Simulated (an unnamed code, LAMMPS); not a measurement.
# Liquid mixture of tetramethylsilane and H2O at 300 K (130 atoms): cost and accuracy of settings, part 3 of 3

One fixed geometry of liquid mixture of tetramethylsilane and H2O at 300 K (130 atoms) is solved on a ladder of settings. A setting counts as converged where the r.m.s. difference of forces stays under 1 % of the r.m.s. force.

unnamed code; Kohn-Sham DFT, PBE+D4, PAW (set soft_2), plane waves.

The cell: 20 C, 5 Si, 90 H and 15 O. The network of contacts between molecules at the start is that of the classical potential that made the cell. The density was typed from a rule of thumb and may lie off the real one at this temperature. The Brillouin zone is sampled at Γ only, in a cell whose shortest periodic width is 12 Å.

So far. Step 7 (Dispersion D3(BJ)+ATM): Forces differ from the reference by 2.9 meV/Å r.m.s., 0.34 % of their size; the pressure by -0.028 GPa. Step 8 (Functional RPBE+D4): Forces differ from the reference by 38 meV/Å r.m.s., 4.4 % of their size; the pressure by +0.22 GPa and the gap by +0.051 eV.

## (9) Functional HSE06+D4

HSE06 mixes in a quarter of exact exchange at short range, which counters self-interaction, at a higher cost. Besides, the parameters of the dispersion term change with the functional.

This step: Kohn-Sham DFT, HSE06+D4, PAW (set soft_2), plane waves (unnamed code).

The input, input.yaml:

```yaml
crystal:
  lattice:
    - [11.63475, 0.0, 0.0]
    - [0.0, 11.63475, 0.0]
    - [0.0, 0.0, 11.63475]
  atoms:
    [... the 130 atom lines of step 3 ...]
kpoints:
  mp_grid: { grid: [1, 1, 1] }
hamiltonian:
  xc: hse06
  dispersion: d4
scf:
  occupations: { method: fixed }
output:
  forces: true
  stress: true
  populations: true
  dos:
    method: { smearing: { sigma: 0.08 } }
    de: 0.1
    projected: { site_lists: { C: [C], H: [H], O: [O], Si: [Si] } }
  eigenvalues: true
```

Command:

```bash
dft run input.yaml --threads 4 --pin off --max-ram 8192MiB --backend cpu --events-out ev --progress --plain --runs-dir out
```

Numbers of over 12 decimals in the logs are rounded to 6 here.

Log:

```text
Warning: output.stress: scf.convergence.dr2_threshold = 1e-7 eV (the SCF's general default) is looser than the 1.6e-9 eV advised for a printed stress (1e-10 eV for each atom of the cell: 130, of which 16 are counted). What an SCF threshold leaves in a stress goes as its square root, and in the free energy as the threshold itself, and one threshold admits the most on a small cell: [...]
Warning: output.stress: scf.exx.energy_threshold = 1e-6 eV is looser than the 1.6e-7 eV advised for a stress under a hybrid functional (1e-8 eV for each atom of the cell: 130, of which 16 are counted). Every SCF of the exchange loop can meet its threshold on dr2 while the loop round them stops early: [...]
exact exchange: scf.exx.singularity resolves to wigner_seitz, which cuts the screened interaction at the faces of the exchange supercell's Wigner-Seitz cell, so that each pair interacts once, at the shortest of its separations (the periodic images that this leaves out come, [...]
[...]
davidson cushion auto → on  (no smearing: the cushion is to keep the highest requested band from converging to the state above it; pin scf.eigensolver.cushion to override)
Crystal: 130 atoms, lattice volume = 1574.966 Å³
Basis set: ecut = 420 eV, 30839 PW (Γ), exchange–correlation on 160×160×160 points (8 copies of the dense FFT grid, shifted against one another)
Bands: 270, of which v1, the nominal top of the filled ones, is band 140 counted from 1 (139 counted from 0)
Symmetry: 1 space group operations
[...]
k-points: 1
[...]
SCF iter   1: F=—  HF=-18161.154936 eV  |F-HF|=—  |Δ(HF+E_count)|=         —  Δρ=2.84e-3  dr2=2.61e-1  ethr=1.77e-3  ⟨swp⟩=9.0  Hψ=1575  notcnv=0
[...]
SCF iter   4: F=-18161.097881 eV  HF=-18161.098673 eV  |F-HF|=7.92e-4  |Δ(HF+E_count)|=   6.77e-4  Δρ=3.21e-4  dr2=1.34e-3  ethr=2.24e-6  ⟨swp⟩=5.0  Hψ=847  notcnv=0
SCF 1 stopped early in 4 iterations: F = -18161.097881 eV  dr2 = 1.34e-3
[...]
Exchange kernel: α = 0.2500, screened, ω = 0.2079 Å⁻¹, Wigner–Seitz truncation, v(0) = 969.0439 eV·Å³, q-mesh 1×1×1, nearest image of the exchange supercell L = 11.63 Å, pair-density grid 60×60×60, without the augmentation charges, whose exchange is taken in its separable form (sized by the pseudopotential files, 80×80×80 at the most)
Frozen-core exchange: fock
SCF iter   1: F=—  HF=-18164.594060 eV  |F-HF|=—  |Δ(HF+E_count)|=         —  Δρ=4.03e-3  dr2=1.75e-1  ethr=4.78e-6  ⟨swp⟩=10.0  Hψ=1500  notcnv=0
[...]
SCF iter   5: F=—  HF=-18164.593417 eV  |F-HF|=—  |Δ(HF+E_count)|=   6.44e-4  Δρ=1.33e-4  dr2=2.23e-4  ethr=1.08e-7  ⟨swp⟩=7.0  Hψ=862  notcnv=0
SCF iter   6: F=-18164.593346 eV  HF=-18164.593355 eV  |F-HF|=9.32e-6  |Δ(HF+E_count)|=   6.22e-5  Δρ=3.40e-5  dr2=2.53e-5  ethr=7.55e-8  ⟨swp⟩=4.0  Hψ=706  notcnv=0
SCF 2 stopped early in 6 iterations: F = -18164.593346 eV  dr2 = 2.53e-5
  Residual-converged pass: ⟨swp⟩=4.0  Hψ=612  notcnv=0  max |occ|·‖R‖ = 6.3e-6 eV (tolerance 6.7e-6 eV)  dr2=2.53e-5  dr2_onsite=4.35e-7  max |Δocc| = 0.0e0
[...]
hybrid outer 1: dexx = +6.640e-2 eV, tail = 9.29e-5 eV
[...]
Frozen-core exchange: fock
SCF iter   1: F=—  HF=-18164.592816 eV  |F-HF|=—  |Δ(HF+E_count)|=         —  Δρ=1.99e-5  dr2=4.20e-6  ethr=1.66e-7  ⟨swp⟩=7.0  Hψ=724  notcnv=0
[...]
SCF iter   4: F=-18164.592817 eV  HF=-18164.592817 eV  |F-HF|=1.60e-10  |Δ(HF+E_count)|=   1.02e-7  Δρ=1.42e-6  dr2=1.13e-8  ethr=1.31e-10  ⟨swp⟩=4.0  Hψ=683  notcnv=0
SCF 3 converged in 4 iterations: F = -18164.592817 eV  dr2 = 1.13e-8
[...]
hybrid outer 2: dexx = +1.265e-6 eV, tail = 3.53e-8 eV, Δε = 2.15e-3 eV (about 4.71e-5 eV left of the loop's levels), ΔF = 3.66e-3 eV/Å (tail 2.71e-4)
hybrid SCF converged: 2 outer / 10 inner (+4 warm-up), last move |dexx| = 1.27e-6 eV, tail = 3.53e-8 eV
Stability not checked: this state was not tested for a lower state beside it, because the functional holds exact exchange (a hybrid, or Hartree-Fock), whose exchange loop this test does not read (fock_operator; see scf.lower_state_search)
Free energy (F): -18164.592817 eV
Frozen-core exchange: fock
[...]
Internal energy: -18164.592817 eV  (E = F + TS)
E sigma→0 (E₀):  -18164.592817 eV
Fermi energy:    -3.780474 eV
[...]
Σ components = -18164.592817   (vs F -18164.592817, Δ=0.00e0)
--- Forces (eV/Å), atoms counted from 1 ---
  atom   1  C     -1.72681280     1.41634569     2.38421183
  atom   2  Si     0.81750648     0.21159129    -2.14732395
  atom   3  C      1.03141868     0.13488496     1.13603289
  atom   4  C      1.43749912    -1.59831832    -0.75358791
[...]
atom 130  H     -0.42714430    -1.20713111     1.61684729
  max |Σ_I F_I| component: 2.90e-4 eV/Å
--- Stress (GPa, compression-positive) ---
        0.195997       0.294179       0.458249
        0.294180      -0.625045       0.074399
        0.458250       0.074398      -0.375029
  P = ⅓ Tr σ = -0.2680 GPa (-2.680 kbar)
--- Band table (eV) ---
[...]
--- Löwdin populations: 130 sites ---
  site symbol       q [e]
     0      C      4.7937
     1     Si      2.6917
     2      C      4.7714
[...]
129      H      0.5887
  spilling = 0.013175 (of n_electrons = 280.000000)
```

Run time: 2.8 min. Hardware: 4 threads of Arm Neoverse V2, shared host; peak memory 3.5 GiB.

The program notes that the exchange threshold is loose for the stress and the SCF threshold is loose for the stress.

Forces differ from the reference by 230 meV/Å r.m.s., 27 % of their size; the pressure by -1.4 GPa and the gap by +1.3 eV. It took 2.8 min and 14 cycles; the reference's time can't be set against it, since the two runs asked for unlike analyses.

Numbers from this run:

```
free energy                                      : -18164.5928 eV
free energy per atom                             : -139.7276 eV/atom
SCF cycles                                       : 14
pressure                                         : -0.268 GPa
r.m.s. force component                           : 0.9486 eV/Å
longest force                                    : 4.216 eV/Å
Fermi energy                                     : -3.78 eV
gap (highest filled to lowest empty level) : 5.808 eV
spilling of the projection                       : 0.01317
```

Length of the force by element:

| element | coordination | atoms | mean length of the force (eV/Å) | spread | least | most |
| --- | --- | --- | --- | --- | --- | --- |
| C | all | 20 | 2.37 | 0.829 | 1.03 | 4.22 |
| H | all | 90 | 1.24 | 0.659 | 0.178 | 3.46 |
| O | all | 15 | 1.28 | 0.350 | 0.394 | 1.97 |
| Si | all | 5 | 1.97 | 0.474 | 1.21 | 2.44 |

Löwdin charges by element (they lack the spilled electrons, 0.028 e an atom on average):

| element | coordination | atoms | mean charge (e) | spread | least | most |
| --- | --- | --- | --- | --- | --- | --- |
| C | all | 20 | -0.791 | 0.0189 | -0.847 | -0.764 |
| H | all | 90 | 0.265 | 0.100 | 0.158 | 0.425 |
| O | all | 15 | -0.716 | 0.0189 | -0.737 | -0.677 |
| Si | all | 5 | 1.29 | 0.0134 | 1.27 | 1.31 |

States in the cell by windows of 1 eV, zero at the Fermi level; the larger projections on atomic orbitals stand beside the total:

```csv
from (eV),to (eV),total,O p,C p,H s,C s
-18,-14,0.0,0.0,0.0,0.0,0.0
-14,-13,0.7,0.0,0.0,0.2,0.4
-13,-12,9.3,0.0,0.2,2.9,4.5
-12,-11,25.9,0.0,0.3,9.4,13.6
-11,-10,4.1,0.0,0.0,1.5,2.2
-10,-8,0.0,0.0,0.0,0.0,0.0
-8,-7,15.3,10.5,0.0,4.4,0.0
-7,-6,14.7,10.2,0.1,4.3,0.0
-6,-5,9.3,0.1,5.2,1.4,0.2
-5,-4,30.0,5.3,13.7,8.4,0.1
-4,-3,45.0,9.8,19.9,12.8,0.1
-3,-2,35.7,10.6,14.0,9.7,0.0
-2,-1,23.8,19.1,2.9,0.7,0.1
-1,0,35.4,10.1,17.1,3.3,0.6
0,1,0.7,0.0,0.5,0.1,0.0
1,5,0.0,0.0,0.0,0.0,0.0
```

The curve was stored every 0.10 eV, coarse against its broadening of 0.08 eV, so these counts are rough.

With fixed occupations the program's Fermi level is the highest filled level; weight inside the gap is the broadening of levels at its edges.

Between -21 and -18 eV lie 30 more states.

The levels nearest the highest filled one (over half full), pooled over k-points and spins:

| level less the highest filled one (eV) | occupation |
| --- | --- |
| -0.451 | 2 |
| -0.395 | 2 |
| -0.360 | 2 |
| -0.248 | 2 |
| -0.222 | 2 |
| 0 | 2 |
| 5.81 | 0 |
| 6.78 | 0 |
| 6.93 | 0 |
| 7.05 | 0 |
| 7.15 | 0 |
| 7.27 | 0 |

## (10) What each setting buys

Differences are against the plane-wave reference (Kohn-Sham DFT, PBE+D4, PAW (set soft_2), plane waves), whose r.m.s. force component is 0.845 eV/Å. Energies are set beside the reference only for runs with its functional, potentials and electron count. The program adds a Pulay correction for the finite basis to its stress, so pressure follows the cutoff otherwise than in a code without one. Times are for 4 threads of Arm Neoverse V2, shared host. The reference's time includes grids, which some other runs skip.

```csv
run,"Δ force, r.m.s. (meV/Å)",share of r.m.s. force (%),Δ energy (meV/atom),Δ pressure (GPa),Δ gap (eV),cycles,time,host memory (GiB)
reference,-,-,-,-,-,9,16 s,1.6
cutoff 250 eV,119,14.1,370,0.184,-0.0896,10,9.6 s,0.87
own harder PAW set (930 eV),8.42,0.996,-,-0.0337,0.0023,11,50 s,5.1
spin polarised §,0.016,0.0019,0,0,0,11,17 s,1.8
dispersion D3(BJ)+ATM,2.88,0.340,-,-0.0278,0,9,15 s,1.6
functional RPBE+D4,37.6,4.45,-,0.217,0.051,9,15 s,1.6
functional HSE06+D4,230,27.2,-,-1.36,1.31,14,2.8 min,3.5
```

§ No starting moments were typed, so this run doesn't test for magnetism.

## (11) The reference in detail

The comparisons rest on this run, so its electronic structure is set out here.

Length of the force by element:

```csv
element,coordination,atoms,mean length of the force (eV/Å),spread,least,most
C,all,20,2.28,0.822,0.950,4.07
H,all,90,1.03,0.632,0.101,3.64
O,all,15,0.789,0.268,0.341,1.33
Si,all,5,1.92,0.463,1.20,2.40
```

Löwdin charges by element (they lack the spilled electrons, 0.028 e an atom on average):

```
element  coordination  atoms  mean charge (e)  spread   least    most
      C           all     20           -0.791  0.0191  -0.848  -0.764
      H           all     90            0.263  0.0955   0.160   0.419
      O           all     15           -0.699  0.0196  -0.720  -0.659
     Si           all      5             1.25  0.0137    1.24    1.28
```

Density of states as counts of states in windows of 1 eV (from the Fermi level), total and the larger projections:

```csv
from (eV),to (eV),total,C p,O p,H s
-10,-9,5.3,0.1,0.0,1.9
-9,-8,0.0,0.0,0.0,0.0
-8,-7,4.5,0.0,3.1,1.3
-7,-6,24.8,0.1,17.0,7.3
-6,-5,2.4,1.0,0.5,0.5
-5,-4,19.7,10.1,1.6,4.7
-4,-3,45.9,22.3,7.0,13.5
-3,-2,45.7,18.6,11.9,13.0
-2,-1,16.9,3.3,11.1,1.3
-1,0,48.9,17.4,22.8,3.4
0,1,1.1,0.7,0.1,0.1
1,4,0.0,0.0,0.0,0.0
4,5,2.0,0.0,0.0,1.1
```

With fixed occupations the program's Fermi level is the highest filled level; weight inside the gap is the broadening of levels at its edges.

Between -20 and -10 eV lie 65 more states.

The levels nearest the highest filled one (over half full), pooled over k-points and spins:

```
level less the highest filled one (eV)  occupation
                                -0.330           2
                                -0.269           2
                                -0.251           2
                                -0.222           2
                                -0.163           2
                                     0           2
                                  4.49           0
                                  5.46           0
                                  5.60           0
                                  5.69           0
                                   5.8           0
                                  5.92           0
```

Electrostatic potential energy in the ac plane at fractional y = 0.374, with atoms of Si and C and H and O within 0.2 Å of it. With pseudopotentials it is smooth inside the atoms' cores, unlike the true potential.

Ten even steps from '0' (-39 eV) to '9' (4 eV), each cell a mean:
```
899999999999999999999614326899987
169999999998789999999746546778841
038999999996379999999999873003620
468999999998899999999999850000563
888999999999999999999999872002789
999999999999999999999999987667899
999999999999999999999999999889999
999999999999999999999999999989999
999999999989999999999999999999999
999999876325899999999999999999999
999999874001799999999999999999999
999999997314899999999999999999999
999999999614899999999999999999999
999999999846999999998889999999999
999999999999999999984258865766999
999999999999999999985369841100499
999999999999999999999899988400499
999999999999999999999999999977999
999999999999988999999999999999999
999998789999887789999999999999999
999998546887776789999999999999999
999997101786567899999999999999999
999998535887678999999999973699999
999999989998889999999998864799999
```
Columns run along a (11.6 Å; values clipped at the 3rd and 97th percentile), rows up along c (11.6 Å). Atoms in or near the plane, at fractional coordinates: Si at (0.84, 0.84), C at (0.99, 0.90), H at (0.80, 0.04), H at (0.67, 0.96), C at (0.30, 0.55), H at (0.32, 0.46), O at (0.87, 0.33), H at (0.79, 0.36).

Valence density in the ac plane at fractional y = 0.374, with atoms of Si and C and H and O within 0.2 Å of it. It is the smooth field of the valence electrons, not physical close to the nuclei.

Values in e/Å³, 13 rows by 16 columns, each cell a mean:
```
0.7 0.1 0.0 0.0 0.0 0.2 0.3 0.1 0.0 0.0 0.7 1.2 1.1 0.4 0.3 0.8
1.4 0.3 0.0 0.0 0.0 0.3 0.4 0.1 0.0 0.0 0.1 0.3 0.6 0.3 0.7 1.6
0.4 0.2 0.0 0.0 0.0 0.0 0.0 0.0 0.0 0.0 0.0 0.0 0.2 0.3 0.3 0.3
0.0 0.0 0.0 0.0 0.0 0.0 0.0 0.0 0.0 0.0 0.0 0.0 0.2 0.4 0.3 0.1
0.0 0.0 0.0 0.1 0.3 0.3 0.1 0.1 0.1 0.0 0.0 0.0 0.1 0.2 0.2 0.1
0.0 0.0 0.1 0.6 1.5 1.4 0.3 0.0 0.0 0.0 0.0 0.0 0.0 0.0 0.0 0.0
0.0 0.0 0.0 0.2 1.0 1.2 0.2 0.0 0.0 0.0 0.1 0.0 0.0 0.0 0.0 0.0
0.0 0.0 0.0 0.0 0.2 0.4 0.0 0.0 0.0 0.4 1.1 0.3 0.2 0.4 0.4 0.1
0.0 0.0 0.0 0.0 0.0 0.0 0.0 0.0 0.0 0.5 1.5 0.4 0.7 3.6 3.8 0.3
0.0 0.0 0.0 0.0 0.0 0.0 0.2 0.1 0.0 0.0 0.1 0.0 0.1 0.8 0.9 0.1
0.0 0.0 0.3 0.5 0.2 0.2 0.6 0.6 0.2 0.0 0.0 0.0 0.0 0.0 0.0 0.0
0.0 0.0 0.5 1.4 0.8 0.4 0.7 0.5 0.2 0.0 0.0 0.0 0.1 0.1 0.0 0.0
0.1 0.0 0.3 0.7 0.4 0.2 0.2 0.1 0.0 0.0 0.1 0.3 0.9 0.4 0.0 0.1
```
Columns run along a (11.6 Å), rows up along c (11.6 Å). Atoms in or near the plane, at fractional coordinates: Si at (0.84, 0.84), C at (0.99, 0.90), H at (0.80, 0.04), H at (0.67, 0.96), C at (0.30, 0.55), H at (0.32, 0.46), O at (0.87, 0.33), H at (0.79, 0.36).

Mean Löwdin charges: C -0.79, H +0.26, O -0.70, Si +1.25 e (they miss 1.3 % of the electrons, so they add up to more than the cell's charge). The largest share in the top eV of filled states is O p (46 % of the projected weight), and in the lowest eV of empty states H s (67 % of the projected weight).

## (12) Structure statistics

Bonds and neighbours are counted at the geometry of the runs.

Density 0.75 g/cm³, 12.12 Å³ an atom.

Pair distribution functions g(r), in bins of 0.2 Å:

```
r (Å)  total   H-H    H-C   H-O  H-Si   C-C   C-O
 0.90   1.48  0.00   0.00  9.30  0.00  0.00  0.00
 1.10   4.47  0.00  17.35  4.86  0.00  0.00  0.00
 1.30   0.00  0.00   0.00  0.00  0.00  0.00  0.00
 1.50   0.03  0.00   0.00  0.19  0.00  0.00  0.00
 1.70   1.70  2.99   0.00  0.62  0.00  0.00  0.00
 1.90   0.96  1.11   0.00  0.91  0.00  0.00  0.00
 2.10   0.25  0.31   0.00  0.64  0.00  0.00  0.00
 2.30   0.52  0.46   0.00  0.28  4.78  0.00  0.00
 2.50   0.91  0.75   0.00  0.36  9.12  0.00  0.00
 2.70   0.64  0.82   0.38  0.57  0.20  0.00  0.00
 2.90   1.04  0.85   1.02  0.88  0.00  7.34  0.24
 3.10   1.27  1.30   1.70  1.01  0.00  3.29  0.00
 3.30   1.15  0.97   2.15  1.19  0.00  0.00  0.38
 3.50   0.86  0.85   1.07  1.24  0.00  0.50  0.50
 3.70   0.81  0.96   0.66  0.88  0.40  0.93  0.30
 3.90   1.17  1.10   1.90  1.03  0.55  0.20  1.10
 4.10   1.01  1.20   0.90  1.08  0.17  1.12  0.49
 4.30   1.06  1.29   0.75  0.98  1.14  1.17  0.68
 4.50   1.01  1.07   0.84  1.18  0.97  0.47  1.14
 4.70   0.98  0.92   1.09  0.78  1.20  0.98  1.13
 4.90   0.93  0.99   0.71  0.85  1.17  1.31  0.95
 5.10   0.91  0.89   0.90  0.83  1.29  0.60  0.97
 5.30   0.96  0.97   0.89  0.89  1.15  0.78  0.67
 5.50   1.04  0.90   1.11  1.22  1.24  0.92  0.97
 5.70   0.90  0.87   0.76  1.06  1.11  1.36  0.77
```

Bonds by pair of elements; cutoffs follow the first minimum of g(r), held within bounds set by covalent radii, and pairs that aren't listed don't count as bonded:

```
pair A-B  cutoff (Å)  bonds  mean length (Å)  spread (Å)  shortest (Å)  B about A  A about B
     H-C        1.34     60             1.10       0.033          1.01      0.667          3
     H-O        1.21     30                1           0             1      0.333          2
    C-Si        2.27     20             1.82       0.044          1.75          1          4
```

How many atoms have how many bonded neighbours:

```
element  mean   1   2   4
      C     4   0   0  20
      H     1  90   0   0
      O     2   0  15   0
     Si     4   0   0   5
```

Hydrogen bonds between water molecules (O–O under 3.5 Å, H–O···O angle under 30°):

```
hydrogen bonds to other water  molecules
                            0          0
                            1          1
                            2          5
                            3          7
                            4          2
```

With the cutoffs above, all C atoms have 4, all H atoms have 1, all O atoms have 2 and all Si atoms have 4 bonded neighbours. The 15 water molecules hold 2.67 hydrogen bonds each to other water on average, with a mean O–O distance of 2.90 Å.

A closer look about C73, which bears the longest force: 13 atoms, nearest first, numbered in the order of the input, with positions taken from that point.

```
atom      x      y      z  distance (Å)  bonds  Löwdin charge (e)     Fx     Fy  Fz (eV/Å)
 C73   0.00   0.00   0.00          0.00      4              -0.80   1.43  -3.42       1.68
 H84   0.58   0.85  -0.14          1.04      1               0.22   1.12   1.89       0.65
 H85   0.65  -0.81  -0.47          1.14      1               0.18  -0.85   0.56       0.09
 H83  -0.13  -0.43   1.08          1.16      1               0.18   0.61   1.21      -1.31
Si70  -1.64   0.12  -0.69          1.78      4               1.26  -1.19   0.04      -0.19
 H77  -1.21  -2.21  -1.14          2.77      1               0.21  -0.38  -0.04       0.37
 H45  -0.16   2.01   2.00          2.84      1               0.17   0.81   0.26       0.85
 C71  -2.00  -1.49  -1.42          2.87      4              -0.81   1.30  -1.50      -1.77
 C72  -2.83   0.47   0.67          2.95      4              -0.80  -1.74   0.19       0.13
 C69  -1.67   1.36  -2.03          2.96      4              -0.78  -0.65   1.54       0.04
 H75  -0.74   1.24  -2.59          2.96      1               0.19  -0.12   0.14      -0.38
 H80  -2.59   1.35   1.24          3.17      1               0.20   0.33   0.92       0.24
 H81  -2.86  -0.29   1.44          3.22      1               0.20   0.25  -0.92       0.39
```

The column of bonds counts only the pairs H-C within 1.34 Å, H-O within 1.21 Å, C-Si within 2.27 Å; other neighbours, such as metal atoms beside each other in a compound, aren't counted, and periodic images can show an atom twice.

## (13) Summary of results

* free energy per atom: -139.7054 eV/atom
* pressure: 1.091 GPa
* r.m.s. force component: 0.8454 eV/Å
* gap (highest filled to lowest empty level): 4.494 eV
* wall time of the 7 DFT runs: 4.8 min

No finished run tests a higher cutoff or a denser k-mesh on its own, so convergence there is open. Of the numerical variants, cutoff 250 eV (14 %) lies over 1 %. Among the changes of functional, dispersion, potentials or spin set against this reference that can be judged, functional HSE06+D4 moves the forces most, by 230 meV/Å r.m.s. (27 %). Left aside here: spin polarised (0.016 meV/Å). The gap changes by +1.31 eV with HSE06 (besides, the parameters of the dispersion term change with the functional).

The highest filled and lowest empty levels differ by 4.49 eV (at Γ alone); a semilocal functional tends to put such gaps too low. In a disordered cell it changes from sample to sample and from frame to frame. With the cutoffs above, all C atoms have 4, all H atoms have 1, all O atoms have 2 and all Si atoms have 4 bonded neighbours. The 15 water molecules hold 2.67 hydrogen bonds each to other water on average, with a mean O–O distance of 2.90 Å.

What to keep in mind: In the spin-polarised runs the search for a state of lower energy was switched off. The force components of 0.85 eV/Å r.m.s. come partly from thermal motion and partly from the difference between the classical potential and DFT, above all in bond lengths inside molecules. The pressure of a single frame lacks the kinetic term.

[Logs are printed without paths, hosts, clocks, repeated set-up lines and the standing remarks that a program may print on its own settings, such as how far it seeks lower states.]

[Hosts, paths, dates, database ids (printed as entryN), source tags and the programs' standing remarks are cut or masked in the printed files.]
